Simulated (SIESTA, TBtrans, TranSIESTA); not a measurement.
# Green-function transport: 7 atomic layers of ZnSe(001), Se-terminated, between Pd(100) leads (relaxed at zero bias, lead layers held), part 2 of 2

A study of how the conductance of 7 atomic layers of ZnSe(001), Se-terminated, between Pd(100) leads (relaxed at zero bias, lead layers held) changes with the level of theory. The current runs along the third cell vector; the first and last atoms are layers of the leads.

SIESTA 5.4.2, TranSIESTA 5.4.2 and TBtrans 5.4.2; PBE, numerical atomic orbitals (DZP), PseudoDojo norm-conserving files converted to PSML; other levels are named step by step (the session's first sound run).

So far, conductance (G₀): step 5 (transmission at zero bias) 0.0647. Also open channels of the lead: step 5 3.16.

In doubt: a PseudoDojo file used here is known to give poor structures and forces (steps 6, 7, 8, 9, 12, 13), which bears on pressures, cells, forces and phonons.

**6. Self-consistent junction, 0 V, case periodic cell**

This step: PBE, numerical atomic orbitals (DZP), PseudoDojo norm-conserving files converted to PSML; periodic run of the junction (SIESTA 5.4.2).

Changed here: periodic cell. A periodic run needs no contour and no self-energies in its cycle; at zero bias it agrees with the open one where the leads screen well.

File DEV.fdf:

```
SystemLabel DEV
NumberOfAtoms 33
NumberOfSpecies 3
%block ChemicalSpeciesLabel
  1 46 Pd
  2 34 Se
  3 30 Zn
%endblock ChemicalSpeciesLabel
LatticeConstant 1.0 Ang
%block LatticeVectors
  3.940000 0.000000 0.000000
  0.000000 3.940000 0.000000
  0.000000 0.000000 36.081240
%endblock LatticeVectors
AtomicCoordinatesFormat Ang
%block AtomicCoordinatesAndAtomicSpecies
  0.000000 0.000000 0.985000 1
  1.970000 1.970000 0.985000 1
  1.970000 0.000000 2.955000 1
  0.000000 1.970000 2.955000 1
  0.000000 0.000000 4.925000 1
  1.970000 1.970000 4.925000 1
  1.970000 0.000000 6.895000 1
  0.000000 1.970000 6.895000 1
  0.000000 -0.000000 8.885802 1
  1.970000 1.970000 8.825825 1
  1.970000 0.000000 10.746230 1
  0.000000 1.970000 10.919578 1
  -0.000000 0.000000 12.600355 2
  1.970000 -0.000000 14.114848 3
  1.970000 1.970000 15.588014 2
  0.000000 1.970000 17.055854 3
  0.000000 -0.000000 18.523420 2
  1.970000 -0.000000 19.997589 3
  1.970000 1.970000 21.510869 2
  1.970000 -0.000000 23.365780 1
  0.000000 1.970000 23.191637 1
  -0.000000 0.000000 25.286707 1
  1.970000 1.970000 25.225131 1
  1.970000 0.000000 27.214519 1
  0.000000 1.970000 27.223410 1
  0.000000 0.000000 29.186240 1
  1.970000 1.970000 29.186240 1
  1.970000 0.000000 31.156240 1
  0.000000 1.970000 31.156240 1
  0.000000 0.000000 33.126240 1
  1.970000 1.970000 33.126240 1
  1.970000 0.000000 35.096240 1
  0.000000 1.970000 35.096240 1
%endblock AtomicCoordinatesAndAtomicSpecies
XC.Functional GGA
XC.Authors PBE
PAO.BasisSize DZP
PAO.EnergyShift 0.01 Ry
PAO.SplitNorm 0.15
Mesh.Cutoff 300 Ry
ElectronicTemperature 300 K
Spin non-polarized
MaxSCFIterations 200
SCF.MustConverge true
SCF.DM.Tolerance 0.0001
SCF.H.Tolerance 0.001 eV
SCF.Mixer.Method Pulay
SCF.Mixer.Weight 0.05
SCF.Mixer.History 10
WriteMullikenPop 1
%block kgrid.MonkhorstPack
  8 0 0 0.0
  0 8 0 0.0
  0 0 2 0.0
%endblock kgrid.MonkhorstPack
%block TS.Elecs
  Left
  Right
%endblock TS.Elecs
%block TS.Elec.Left
  HS ELEC.TSHS
  DM-init bulk
  chemical-potential Left
  semi-inf-direction -A3
  electrode-position 1
  bulk true
  Eta 0.0001 eV
  Out-of-core true
  tbt.Out-of-core false
%endblock TS.Elec.Left
%block TS.Elec.Right
  HS ELEC.TSHS
  DM-init bulk
  chemical-potential Right
  semi-inf-direction +A3
  electrode-position end -1
  bulk true
  Eta 0.0001 eV
  Out-of-core true
  tbt.Out-of-core false
%endblock TS.Elec.Right
%block TS.ChemPots
  Left
  Right
%endblock TS.ChemPots
%block TS.ChemPot.Left
  mu V/2
  contour.eq
    begin
      C-Left
      T-Left
    end
%endblock TS.ChemPot.Left
%block TS.Contour.C-Left
  part circle
  from -150.0 eV + V/2 to -10 kT + V/2
  points 40
  method g-legendre
%endblock TS.Contour.C-Left
%block TS.Contour.T-Left
  part tail
  from prev to inf
  points 10
  method g-fermi
%endblock TS.Contour.T-Left
%block TS.ChemPot.Right
  mu -V/2
  contour.eq
    begin
      C-Right
      T-Right
    end
%endblock TS.ChemPot.Right
%block TS.Contour.C-Right
  part circle
  from -150.0 eV - V/2 to -10 kT - V/2
  points 40
  method g-legendre
%endblock TS.Contour.C-Right
%block TS.Contour.T-Right
  part tail
  from prev to inf
  points 10
  method g-fermi
%endblock TS.Contour.T-Right
TS.Elecs.Neglect.Principal true
TS.Contours.Eq.Pole 2.5 eV
%block TS.Contours.nEq
  neq
%endblock TS.Contours.nEq
%block TS.Contour.nEq.neq
  part line
  from -|V|/2 - 5 kT to |V|/2 + 5 kT
  delta 0.02 eV
  method mid-rule
%endblock TS.Contour.nEq.neq
Diag.ParallelOverK true
SaveElectrostaticPotential true
DM.UseSaveDM true
SolutionMethod diagon
TS.HS.Save true
```

Command:

```console
$ OMP_NUM_THREADS=1 mpirun -n 4 siesta DEV.fdf > periodic.scf0.out
```

The job ended after 14 min (4 MPI ranks of Arm Neoverse V1, shared host; peak memory 1.5 GiB).

Counted from each run's Fermi level, the end layer's on-site energies lie 0.0035 eV from those of the bulk electrode, a small step on average.

**7. Transmission at zero bias, case periodic cell**

This step: PBE, numerical atomic orbitals (DZP), PseudoDojo norm-conserving files converted to PSML; Hamiltonian of the periodic cell between leads' self-energies (TBtrans 5.4.2).

File TBT.fdf:

```
TS.Voltage 0 eV
TBT.HS DEV.TSHS
%block TBT.k
  14 0 0 0.0
  0 14 0 0.0
  0 0 1 0.0
%endblock TBT.k
%block TBT.Contour.line
  from -0.62 eV to 0.62 eV
  delta 0.04 eV
  method mid-rule
%endblock TBT.Contour.line
TBT.T.Bulk true
TBT.DOS.Gf true
TBT.T.Eig 0
TBT.Elecs.Eta 0.0001 eV
%include DEV.fdf
```

Command:

```console
$ OMP_NUM_THREADS=1 mpirun -n 4 tbtrans TBT.fdf > periodic.tbt0.out
```

Wall time 5.2 min (4 MPI ranks); peak memory 0.23 GiB.

One spin. Table of transmission by energy, zero at the Fermi level:

```
energy (eV)  transmission
     -0.600        0.0394
     -0.560        0.0415
     -0.520        0.0416
     -0.480        0.0396
     -0.440        0.0438
     -0.400        0.0509
     -0.360        0.0563
     -0.320        0.0651
     -0.280        0.0733
     -0.240        0.0727
     -0.200        0.0737
     -0.160        0.0754
     -0.120        0.0816
     -0.080        0.0895
     -0.040        0.0691
      0.000        0.0567
      0.040        0.0639
      0.080        0.0631
      0.120        0.0545
      0.160        0.0641
      0.200        0.0427
      0.240        0.0471
      0.280        0.0211
      0.320        0.0311
      0.360        0.0232
      0.400        0.0270
      0.440        0.0322
      0.480        0.0208
      0.520        0.0196
      0.560        0.0194
      0.600        0.0197
```

The conductance is 0.0644 G0, within 0.5 % of that of the case PBE, DZP. That is a thermal mean; T at the Fermi level itself gives 0.0567 G0, and T(E) is not smooth near it. Per area that is a resistance of 0.0311 Ω µm².

**8. The junction at zero bias, case basis SZP, periodic cell**

This step: PBE, numerical atomic orbitals (SZP), PseudoDojo norm-conserving files converted to PSML; periodic run of the junction (SIESTA 5.4.2).

Changed here: basis SZP, periodic cell. A smaller basis is cheaper as a rule and a larger one more complete; the conductance shows what that is worth. The electrode was run again at this level first.

Edit DEV.fdf of step 6 so:

```diff
@@ -52,3 +52,3 @@
 XC.Authors PBE
-PAO.BasisSize DZP
+PAO.BasisSize SZP
 PAO.EnergyShift 0.01 Ry
```

Command:

```console
$ OMP_NUM_THREADS=1 mpirun -n 4 siesta DEV.fdf > szp.scf0.out
```

Wall time 6.3 min (4 MPI ranks); peak memory 1.3 GiB.

Counted from each run's Fermi level, the end layer's on-site energies lie 5.6e-5 eV from those of the bulk electrode, a small step on average.

**9. Transmission at zero bias, case basis SZP, periodic cell**

This step: PBE, numerical atomic orbitals (SZP), PseudoDojo norm-conserving files converted to PSML; Hamiltonian of the periodic cell between leads' self-energies (TBtrans 5.4.2).

TBT.fdf is that of step 7.

Command:

```console
$ OMP_NUM_THREADS=1 mpirun -n 4 tbtrans TBT.fdf > szp.tbt0.out
```

It took 1.8 min on 4 MPI ranks; peak memory 0.21 GiB.

One spin. Table of transmission by energy, zero at the Fermi level:

```
energy (eV)  transmission
     -0.600        0.0225
     -0.560        0.0242
     -0.480        0.0222
     -0.440        0.0241
     -0.360        0.0275
     -0.320        0.0293
     -0.280        0.0466
     -0.240        0.0327
     -0.200        0.0379
     -0.160        0.0385
     -0.120        0.0553
     -0.080        0.0422
     -0.040        0.0499
      0.000        0.0421
      0.040        0.0381
      0.080        0.0264
      0.120        0.0496
      0.160        0.0276
      0.200        0.0437
      0.240        0.0395
      0.320        0.0315
      0.360        0.0157
      0.440        0.0211
      0.480        0.0109
      0.560       0.00920
      0.600       0.00901
```

The conductance is 0.0419 G0, 0.65 times that of the case PBE, DZP. Per area that is a resistance of 0.0478 Ω µm².

**10. Self-consistent junction, 0 V, case functional LDA, periodic cell**

This step: LDA, numerical atomic orbitals (DZP), PseudoDojo norm-conserving files converted to PSML; periodic run of the junction (SIESTA 5.4.2).

Changed here: functional LDA, periodic cell. The functional moves the levels of the channel against the Fermi level. The electrode was run again at this level first.

Edit DEV.fdf of step 8 so:

```diff
@@ -50,5 +50,5 @@
 %endblock AtomicCoordinatesAndAtomicSpecies
-XC.Functional GGA
-XC.Authors PBE
-PAO.BasisSize SZP
+XC.Functional LDA
+XC.Authors PW92
+PAO.BasisSize DZP
 PAO.EnergyShift 0.01 Ry
```

Command:

```console
$ OMP_NUM_THREADS=1 mpirun -n 4 siesta DEV.fdf > lda.scf0.out
```

It took 16 min on 4 MPI ranks; peak memory 1.5 GiB.

Counted from each run's Fermi level, the end layer's on-site energies lie 0.0035 eV from those of the bulk electrode, a small step on average. The largest force on an atom between the electrode layers is 0.38 eV/Å.

**11. Transmission at zero bias, case functional LDA, periodic cell**

This step: LDA, numerical atomic orbitals (DZP), PseudoDojo norm-conserving files converted to PSML; Hamiltonian of the periodic cell between leads' self-energies (TBtrans 5.4.2).

TBT.fdf is that of step 9.

Command:

```console
$ OMP_NUM_THREADS=1 mpirun -n 4 tbtrans TBT.fdf > lda.tbt0.out
```

It took 5.5 min on 4 MPI ranks; peak memory 0.23 GiB.

One spin. Transmission against energy, zero at the Fermi level:

energy (eV), transmission and a bar from the least value:
```
   -0.600      0.047 ########
   -0.560      0.050 #########
   -0.480      0.047 ########
   -0.440      0.053 ##########
   -0.360      0.070 ################
   -0.320      0.082 ####################
   -0.240      0.095 #########################
   -0.200      0.090 #######################
   -0.160      0.091 ########################
   -0.080      0.109 ##############################
   -0.040      0.078 ###################
    0.000      0.070 ################
    0.040      0.078 ###################
    0.080      0.076 ##################
    0.160      0.075 ##################
    0.200      0.045 #######
    0.240      0.054 ###########
    0.320      0.024 
    0.360      0.031 ###
    0.440      0.041 ######
    0.480      0.028 #
    0.560      0.026 #
    0.600      0.027 #
```

The conductance is 0.0774 G0, 20 % over that of the case PBE, DZP. That is a thermal mean; T at the Fermi level itself gives 0.0702 G0, and T(E) is not smooth near it. Per area that is a resistance of 0.0259 Ω µm².

**12. Self-consistent junction, 0 V (run 2)**

This step: PBE, numerical atomic orbitals (DZP), PseudoDojo norm-conserving files converted to PSML; periodic run of the junction (SIESTA 5.4.2).

 The transverse mesh named in this case acts in the transmission step alone.

Edit DEV.fdf of step 10 so:

```diff
@@ -50,4 +50,4 @@
 %endblock AtomicCoordinatesAndAtomicSpecies
-XC.Functional LDA
-XC.Authors PW92
+XC.Functional GGA
+XC.Authors PBE
 PAO.BasisSize DZP
```

Command:

```console
$ OMP_NUM_THREADS=1 mpirun -n 4 siesta DEV.fdf > dense.scf0.out
```

Elapsed: 15 min, on 4 MPI ranks; peak memory 1.5 GiB.

Counted from each run's Fermi level, the end layer's on-site energies lie 0.0035 eV from those of the bulk electrode, a small step on average.

**13. T(E) at 0 V**

This step: PBE, numerical atomic orbitals (DZP), PseudoDojo norm-conserving files converted to PSML; Hamiltonian of the periodic cell between leads' self-energies (TBtrans 5.4.2).

Edit TBT.fdf of step 11 so:

```diff
@@ -3,4 +3,4 @@
 %block TBT.k
-  14 0 0 0.0
-  0 14 0 0.0
+  28 0 0 0.0
+  0 28 0 0.0
   0 0 1 0.0
```

Command:

```console
$ OMP_NUM_THREADS=1 mpirun -n 4 tbtrans TBT.fdf > dense.tbt0.out
```

Run time: 21 min. Hardware: 4 MPI ranks; peak memory 0.24 GiB.

One spin. Transmission against energy, zero at the Fermi level:

```
energy (eV)  transmission
     -0.600        0.0379
     -0.560        0.0394
     -0.480        0.0433
     -0.440        0.0455
     -0.360        0.0550
     -0.320        0.0596
     -0.240        0.0796
     -0.200        0.0756
     -0.160        0.0823
     -0.080        0.0806
     -0.040        0.0727
      0.000        0.0706
      0.040        0.0651
      0.080        0.0591
      0.160        0.0525
      0.200        0.0422
      0.240        0.0317
      0.320        0.0309
      0.360        0.0262
      0.440        0.0251
      0.480        0.0195
      0.560        0.0196
      0.600        0.0198
```

The conductance is 0.0696 G0, 7.6 % over that of the case PBE, DZP. Per area that is a resistance of 0.0288 Ω µm².

**14. The ladder of levels**

This step: transmission of one junction over levels of basis, functional and code, with cost (SIESTA post-processed).

The levels are set side by side. They share one geometry, unless a row names other leads, so they differ by the settings that each row names.

Times from shared hosts. Ladder, by row:

```
                                 level  program  T at E_F, sum over listed spins  conductance (G0)  r.m.s. of T(E) from the first row  core-minutes, all zero-bias steps
                              PBE, DZP  TBtrans                          0.05686           0.06465                                  0                              121.5
                         periodic cell  TBtrans                          0.05674           0.06441                           0.001301                               78.4
              basis SZP, periodic cell  TBtrans                          0.04208           0.04194                            0.02383                              33.43
         functional LDA, periodic cell  TBtrans                          0.07017           0.07743                            0.01113                               86.7
periodic cell, transverse k mesh 28×28  TBtrans                          0.07058           0.06956                           0.005544                              144.5
```

1e-10 stands for smaller values and for energies where a level's lead has no channel. Table of transmission by energy, zero at the Fermi level:

```
energy (eV)  PBE, DZP  periodic cell  basis SZP, periodic cell  functional LDA, periodic cell  periodic cell, transverse k mesh …
     -0.600    0.0397         0.0394                    0.0225                         0.0466                              0.0379
     -0.520    0.0420         0.0416                    0.0266                         0.0471                              0.0413
     -0.480    0.0400         0.0396                    0.0222                         0.0470                              0.0433
     -0.440    0.0443         0.0438                    0.0241                         0.0533                              0.0455
     -0.360    0.0573         0.0563                    0.0275                         0.0697                              0.0550
     -0.280    0.0745         0.0733                    0.0466                         0.0864                              0.0677
     -0.240    0.0750         0.0727                    0.0327                         0.0953                              0.0796
     -0.200    0.0749         0.0737                    0.0379                         0.0903                              0.0756
     -0.120    0.0829         0.0816                    0.0553                         0.0953                              0.0801
     -0.080    0.0905         0.0895                    0.0422                          0.109                              0.0806
     -0.040    0.0692         0.0691                    0.0499                         0.0784                              0.0727
      0.000    0.0569         0.0567                    0.0421                         0.0702                              0.0706
      0.040    0.0642         0.0639                    0.0381                         0.0781                              0.0651
      0.120    0.0566         0.0545                    0.0496                         0.0680                              0.0564
      0.160    0.0624         0.0641                    0.0276                         0.0752                              0.0525
      0.200    0.0427         0.0427                    0.0437                         0.0451                              0.0422
      0.240    0.0464         0.0471                    0.0395                         0.0544                              0.0317
      0.280    0.0205         0.0211                    0.0322                         0.0258                              0.0294
      0.320    0.0348         0.0311                    0.0315                         0.0240                              0.0309
      0.360    0.0221         0.0232                    0.0157                         0.0312                              0.0262
      0.440    0.0298         0.0322                    0.0211                         0.0407                              0.0251
      0.480    0.0205         0.0208                    0.0109                         0.0278                              0.0195
      0.520    0.0195         0.0196                   0.00962                         0.0260                              0.0205
      0.600    0.0197         0.0197                   0.00901                         0.0268                              0.0198
```

**15. Outcome**

| Quantity | Value |
| --- | --- |
| conductance, PBE, DZP | 0.0647 G₀ |
| conductance, periodic cell | 0.0644 G₀ |
| conductance, basis SZP, periodic cell | 0.0419 G₀ |
| conductance, functional LDA, periodic cell | 0.0774 G₀ |
| conductance, periodic cell, transverse k mesh 28×28 | 0.0696 G₀ |
| largest force component left on a free atom in the relaxation shown, at its settings | 0.0647 eV/Å |

What this shows: The conductance is 0.0647 G0 by PBE, DZP and spans 0.0419 (basis SZP, periodic cell) to 0.0774 G0 (functional LDA, periodic cell) over the 5 levels of the ladder counted here; side tests aren't counted. So the choice matters moderately. In the case PBE, DZP the junction passes 2.0 % of what the lead's channels allow. Among rungs that give a conductance the cost spans 33 to 144 core-minutes on shared hosts, where costs within about 30 % count as alike and the number of cycles enters too; among the ladder's rungs the cheapest within 10 % of the conductance by PBE, DZP is periodic cell, a match at the Fermi level that need not hold over the whole curve. In the case basis SZP, periodic cell T(E) doesn't run one way near the Fermi level; it lies from 0.026 to 0.050 within 0.08 eV. T(E) is not on one transverse mesh throughout (14×14 and 28×28), so differences between cases hold the meshes' errors too. TranSIESTA warns that the electrodes have fewer than the 20 k-points along the current that it recommends. The first level has open boundaries; rungs on a periodic cell are best compared with each other, since against an open run the change of boundary enters too. The barrier is strained to the lead's lattice, with one termination and registry; semilocal functionals give it too small a gap. Of the session's 17 records, 4 are not shown: repeated electrode runs and relaxations, cycles of the same form as earlier ones, some side tests of settings, or summaries that rest on unsound runs.

[Logs are printed without paths, hosts, clocks, repeated set-up lines and the standing remarks that a program may print on its own settings, such as how far it seeks lower states.]

[Hosts, paths, dates, database ids (printed as entryN), source tags and the programs' standing remarks are cut or masked in the printed files.]
